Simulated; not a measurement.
# Hf (model cell, started as body-centred cubic): a soft mode frozen in

Which phase does Hf (model cell, started as body-centred cubic) fall into along its unstable mode, and how much energy does it gain?

Calculated with an electronic-structure code; DFT PBEsol, scalar-relativistic, plane waves, PAW; PAW set soft_1.

Report form: the programs' logs are mostly left out.

This is not the structure that Hf takes at ambient pressure and room temperature (hexagonal, No. 194); it is a model or a phase of other conditions.

## (1) Starting point

Symmetry: Im-3m, No. 229, cubic system. Conventional cell: a = 3.489 Å, b = 3.489 Å, c = 3.489 Å, α = 90.00°, β = 90.00°, γ = 90.00°. Nearest to Hf lie 8 Hf at 3.02 Å.

## (2) Phonons on a q mesh

The cell comes from relaxations at this level that are not shown. Stability and thermal properties need the whole zone. Linear response on a 4×4×4 q mesh gives force constants as far as a supercell of that size would.

File input.yaml:

```yaml
crystal:
  lattice:
    - [-1.7446090454, 1.7446090454, 1.7446090454]
    - [1.7446090454, -1.7446090454, 1.7446090454]
    - [1.7446090454, 1.7446090454, -1.7446090454]
  atoms:
    - { symbol: Hf, position: [0.0, 0.0, 0.0] }
kpoints:
  mp_grid: { grid: [16, 16, 16] }
hamiltonian:
  xc: pbesol
  pseudopotentials: { kind: paw, paw: { folder: soft_1 }, xc_functional: pbe }
scf:
  occupations: { method: methfessel_paxton, width: 0.2 }
output:
  eigenvalues: true
phonons:
  method: dfpt
  qmesh: [4, 4, 4]
  temperatures: { t_max: 1000, t_step: 50 }
  qpath:
    path:
      - [[0.0, 0.0, 0.0], [0.5, -0.5, 0.5], [0.0, 0.0, 0.5], [0.0, 0.0, 0.0], [0.25, 0.25, 0.25], [0.5, -0.5, 0.5]]
      - [[0.25, 0.25, 0.25], [0.0, 0.0, 0.5]]
    npoints: 10
```

Command:

```bash
$ dft run input.yaml --threads 8 --pin off --max-ram 16384MiB --backend cpu --events-out ev --progress --plain --runs-dir out
```

The job ended after 1.8 min (8 threads of Arm Neoverse V1, shared host; peak memory 3.9 GiB; 13 min of CPU time).

This step gave:

| Item | Value |
| --- | --- |
| volume per atom | 21.24 Å³ |
| gap on the k-mesh | 0 eV |
| sum-rule residual before enforcement | 7.75e-6 eV/Å² |
| lowest frequency on the path | -87.86 cm⁻¹ |
| highest frequency on the path or at a solved wavevector | 138.3 cm⁻¹ |
| lowest mode on the q mesh (acoustic modes at Γ apart) | -87.56 cm⁻¹ |

Frequencies (cm⁻¹) solved at each irreducible wavevector; negative means imaginary. Frequencies by wavevector, by row:

| q in reciprocal lattice units | star | mode 1 | mode 2 | mode 3 |
| --- | --- | --- | --- | --- |
| 0 0 0 | 1 | 0 | 0 | 0 |
| 0 0 0.25 | 12 | -45.9 | 56.5 | 93.5 |
| 0 0 -0.5 | 6 | -87.6 | 88.6 | 96.4 |
| 0 0.25 0.25 | 24 | -54.1 | 54.8 | 110.8 |
| 0.25 0.25 0.25 | 2 | -36.3 | -36.3 | -36.3 |
| 0.25 0.25 -0.25 | 6 | 73.6 | 92 | 92 |
| 0.25 -0.5 -0.5 | 12 | 96.6 | 117.5 | 119.2 |
| -0.5 -0.5 -0.5 | 1 | 138.3 | 138.3 | 138.3 |

Interpolated from a 4×4×4 q mesh. The phonon branches at the labelled points (cm⁻¹):

| point | branch 1 | branch 2 | branch 3 |
| --- | --- | --- | --- |
| Γ | 0 | 0 | 0 |
| halfway | 74 | 92 | 92 |
| H | 138 | 138 | 138 |
| halfway | 97 | 118 | 119 |
| N | -88 | 89 | 96 |
| halfway | -46 | 56 | 94 |
| Γ | 0 | 0 | 0 |
| halfway | -44 | -44 | 118 |
| P | -36 | -36 | -36 |
| halfway | 79 | 107 | 107 |
| H | 138 | 138 | 138 |
| jump to P | -36 | -36 | -36 |
| halfway | -86 | 65 | 86 |
| N | -88 | 89 | 96 |

Symmetry leaves 8 wavevectors to solve. The lowest mode among them, the acoustic zeros apart, lies at q = (0, 0, -0.5) and is imaginary, 87.6i cm⁻¹, so the energy falls along it.

## (3) The mode frozen in, largest atomic shift 0 Å

The mode followed lies at q = (0, 0, -0.5) with frequency 87.6i cm⁻¹, the softest among the wavevectors solved. At small amplitude the distorted cell has space group no. 63 by a symmetry search on the positions. The undistorted cell that holds it gives the zero of energy on the same k mesh.

System of this step: Hf (model cell, started as body-centred cubic). Symmetry: Im-3m, No. 229, cubic system. Conventional cell: a = 3.489 Å, b = 3.489 Å, c = 3.489 Å, α = 90.00°, β = 90.00°, γ = 90.00°. Nearest to Hf lie 8 Hf at 3.02 Å.

input.yaml, the sections that differ from step 2:

```yaml
crystal:
  lattice:
    - [-1.7446090454, 1.7446090454, 1.7446090454]
    - [1.7446090454, -1.7446090454, 1.7446090454]
    - [3.4892180908, 3.4892180908, 0.0]
  atoms:
    - { symbol: Hf, position: [0.0, 0.0, 0.0] }
    - { symbol: Hf, position: [0.5, 0.5, 0.5] }
kpoints:
  mp_grid: { grid: [14, 14, 8] }
output:
  forces: true
  stress: true
  eigenvalues: true
# hamiltonian, scf: as in step 2
# phonons: removed
```

Wall time 3 s (8 threads); peak memory 0.58 GiB.

This step gave:

```yaml
pressure: 0.009982 GPa
energy_from_the_undistorted_cell: 0 meV/atom
```

The run ends at a pressure of 0.01 GPa.

## (4) The mode frozen in, largest atomic shift 0.32 Å

The atoms are moved along the unstable eigenvector, the largest shift by 0.32 Å, with the cell fixed.

input.yaml: that of step 3 with these lines changed.

```diff
@@ -6,4 +6,4 @@
   atoms:
-    - { symbol: Hf, position: [0.0, 0.0, 0.0] }
-    - { symbol: Hf, position: [0.5, 0.5, 0.5] }
+    - { symbol: Hf, position: [-0.0648495348, 0.0648495348, 0.0] }
+    - { symbol: Hf, position: [0.5648495348, 0.4351504652, 0.5] }
 kpoints:
```

The job ended after 3 s (8 threads; peak memory 0.58 GiB; 21 s of CPU time).

Numbers from this step:

```
pressure                         : 1.453 GPa
energy from the undistorted cell : -77.30 meV/atom
```

The energy, extrapolated to zero smearing, is -77.30 meV/atom against the undistorted cell.

The run ends at a pressure of 1.45 GPa, with forces up to 0.15 eV/Å.

## (5) Energy along the mode, all amplitudes (two of the runs are shown above)

An imaginary frequency means negative curvature, so the energy should fall and then rise again as anharmonic terms take over.

Numbers from this step:

```
depth at the lowest point sampled  : 77.30 meV/atom
largest atomic shift at that point : 0.32 Å
```

The energy from the parent by largest atomic shift:

| largest atomic shift (Å) | energy from the parent (meV/atom) |
| --- | --- |
| 0.000 | 0 |
| 0.040 | -3.81 |
| 0.080 | -14.4 |
| 0.140 | -38.1 |
| 0.220 | -68.0 |
| 0.320 | -77.3 |
| 0.450 | -13.4 |
| 0.600 | 161 |

Displacement at unit largest shift by atom:

| atom | x (Å) | y (Å) | z (Å) | size |
| --- | --- | --- | --- | --- |
| Hf1 | 0.707 | -0.707 | 0.000 | 1.000 |
| Hf2 | -0.707 | 0.707 | 0.000 | 1.000 |

The lowest of the steps tried is at 0.32 Å, 77.3 meV/atom below the parent; the bottom of the well need not coincide with a step.

## (6) Relaxation from the frozen mode

Starting from the lowest point found, all atoms and the cell are let go, so that strain and other modes of the same symmetry can join in.

input.yaml: that of step 4 with these lines changed.

```diff
@@ -19 +19,6 @@
   eigenvalues: true
+relax:
+  adjacent_minimum: "off"
+  f_tol: 0.002
+  max_steps: 120
+  cell: { stress_tol: 0.03 }
```

Elapsed: 32 s, on 8 threads; peak memory 0.65 GiB; 4 min of CPU time.

The steps of the relaxation:

| step | energy less that of the first step (eV) | largest force component (eV/Å) | pressure (GPa) | volume (Å³) |
| --- | --- | --- | --- | --- |
| 1 | 0.0000 | 0.1080 | 1.45 | 42.48 |
| 2 | -0.0627 | 0.1799 | -0.54 | 43.31 |
| 3 | -0.1146 | 0.0878 | -0.35 | 43.39 |
| 4 | -0.1693 | 0.0289 | 0.02 | 43.23 |
| 5 | -0.1764 | 0.0003 | 0.04 | 43.18 |
| 6 | -0.1765 | 0.0001 | -0.01 | 43.20 |
| 7 | -0.1765 | 0.0000 | 0.00 | 43.20 |
| 8* | -0.1773 | 0.0001 | 0.02 | 43.20 |
| 9 | -0.1773 | 0.0001 | 0.00 | 43.20 |
| 10* | -0.1773 | 0.0001 | 0.00 | 43.20 |

Relaxation steps marked * repeat the geometry before them on a plane-wave basis chosen anew for their cell, so energy and pressure can jump there.

Forces are held to the 8 operations that the run works with; a distortion that breaks them can't arise in this run.

| cell as run | before | after | change |
| --- | --- | --- | --- |
| a (Å) | 3.022 | 3.160 | +4.6 % |
| b (Å) | 3.022 | 3.160 | +4.6 % |
| c (Å) | 4.934 | 4.997 | +1.3 % |
| γ (°) | 109.47 | 120.00 | +9.6 % |
| volume (Å³/atom) | 21.24 | 21.60 | +1.7 % |

The atoms that moved most (Å, as changes of fractional coordinates times the final cell):

| atom | dx | dy | dz | length |
| --- | --- | --- | --- | --- |
| Hf1 | 0.072 | -0.072 | 0.000 | 0.101 |
| Hf2 | -0.072 | 0.072 | 0.000 | 0.101 |

The relaxed structure:

```cif
data_structure
_symmetry_space_group_name_H-M 'P 1'
_symmetry_Int_Tables_number 1
_cell_length_a 3.1598
_cell_length_b 3.1598
_cell_length_c 4.9966
_cell_angle_alpha 90.000
_cell_angle_beta 90.000
_cell_angle_gamma 119.999
_cell_volume 43.20
loop_
_atom_site_label
_atom_site_type_symbol
_atom_site_fract_x
_atom_site_fract_y
_atom_site_fract_z
_atom_site_occupancy
Hf1 Hf 0.91666 0.08334 0.00000 1
Hf2 Hf 0.58334 0.41666 0.50000 1
```

This step gave:

- pressure: -0.004073 GPa
- volume per atom: 21.60 Å³

The distorted start has space group Cmcm; the relaxation ends in P6_3/mmc.

## (7) The new phase in its own primitive cell

The relaxed structure is symmetrised, reduced to its primitive cell and relaxed tightly, as its phonons need.

input.yaml, the sections that differ from step 6:

```yaml
crystal:
  lattice:
    - [3.1598100984, 0.0, 0.0]
    - [-1.5799050492, 2.7364758164, 0.0]
    - [0.0, 0.0, 4.9965960628]
  atoms:
    - { symbol: Hf, position: [0.6666666667, 0.3333333333, 0.75] }
    - { symbol: Hf, position: [0.3333333333, 0.6666666667, 0.25] }
kpoints:
  mp_grid: { grid: [15, 15, 8] }
relax:
  adjacent_minimum: "off"
  f_tol: 0.001
  max_steps: 60
  cell: { stress_tol: 0.01 }
# hamiltonian, scf, output: as in step 6
```

The job ended after 6.1 s (8 threads; peak memory 0.51 GiB; 41 s of CPU time).

Little changed from the start: no atom moved by 0.005 Å and no cell edge by 0.1 %.

Numbers from this step:

```
pressure : 0.001931 GPa
```

The forces vanish by symmetry and the pressure is 0.002 GPa, within the tolerances set. The cell now holds 21.60 Å³/atom.

## (8) Modes of the new phase, k-mesh 15×15×8

A relaxed structure may still be a saddle point, so its zone-centre modes are computed. No field response is asked, since the mesh shows no gap.

input.yaml, the sections that differ from step 7:

```yaml
crystal:
  lattice:
    - [3.1603959711, 0.0, 0.0]
    - [-1.5801979855, 2.736983197, 0.0]
    - [0.0, 0.0, 4.9953186781]
  atoms:
    - { symbol: Hf, position: [0.6666666667, 0.3333333333, 0.75] }
    - { symbol: Hf, position: [0.3333333333, 0.6666666667, 0.25] }
output:
  eigenvalues: true
phonons:
  method: dfpt
# kpoints, hamiltonian, scf: as in step 7
# relax: removed
```

The job ended after 21 s (8 threads; peak memory 1.6 GiB).

Numbers from this step:

```
sum-rule residual before enforcement                    : 2.79e-5 eV/Å²
point group                                             : 6/mmm
highest optical mode at the zone centre (no LO-TO term) : 106.0 cm⁻¹
lowest optical zone-centre mode                         : 79.25 cm⁻¹
```

Patterns of degenerate modes are one choice out of their space. Modes at Γ:

| mode | frequency (cm⁻¹) | symmetry |
| --- | --- | --- |
| 1 | 0.0 | acoustic |
| 2 | 0.0 | acoustic |
| 3 | 0.0 | acoustic |
| 4 | 79.2 | E2g |
| 5 | 79.2 | E2g |
| 6 | 106.0 | B1g |

Displacements in mode 5 (79.2 cm⁻¹), the largest set to 1:
```
Hf1  0.00 -1.00  0.00
Hf2  0.00  1.00  0.00
```

Displacements in mode 6 (106.0 cm⁻¹), the largest set to 1:
```
Hf1  0.00  0.00 -1.00
Hf2  0.00  0.00  1.00
```

Before it was imposed, the acoustic sum rule was missed by 2.8e-5 eV/Å². Small misses are needed for a sound result but don't prove that mesh and cutoff are converged. The lowest optical mode is real, 79.2 cm⁻¹.

## (9) Summary of results

```json
{
  "unstable mode of the parent": "q = (0, 0, -0.5), 88i cm⁻¹",
  "depth at the lowest point sampled": "77.3 meV/atom",
  "largest atomic shift at that point": "0.32 Å",
  "space group reached (within 0.01 Å)": "P6_3/mmc",
  "energy gained over the parent (first relaxation, on the mesh of the frozen mode)": "166 meV/atom",
  "volume per atom, phase reached": "21.6 Å³",
  "lowest optical zone-centre mode, phase reached": "79.2 cm⁻¹",
  "highest optical mode at the zone centre (no LO-TO term), phase reached": "106 cm⁻¹"
}
```

**Reading.** Along this mode the structure falls into P6_3/mmc, 166 meV/atom below the parent. At the parent's cell the well is 77.30 meV/atom deep on the steps tried, with its lowest point at a shift of 0.32 Å. Relaxing atoms and cell changes the gain by +89.06 meV/atom against the lowest step (energies at zero smearing). The new phase has no imaginary mode at the zone centre of its cell; other wavevectors were not checked. Of the 2 patterns followed to their end from this parent, this one reaches the lowest energy. Each path keeps the symmetry of its pattern, so a lower phase may lie along a pattern not tried. With no gap, or one that is small against the smearing, the frequencies hang on the k mesh and the smearing, most of all near Kohn anomalies. Spin-orbit coupling is left out, which can matter for the heavy elements here. The PAW files were made for PBE and serve the other functionals too. The starting cell was built on a prototype and not taken from a measurement, so the phase need not exist.

[Logs are printed without paths, hosts, clocks, repeated set-up lines and the standing remarks that a program may print on its own settings, such as how far it seeks lower states.]

[Hosts, paths, dates, database ids (printed as entryN), source tags and the programs' standing remarks are cut or masked in the printed files.]
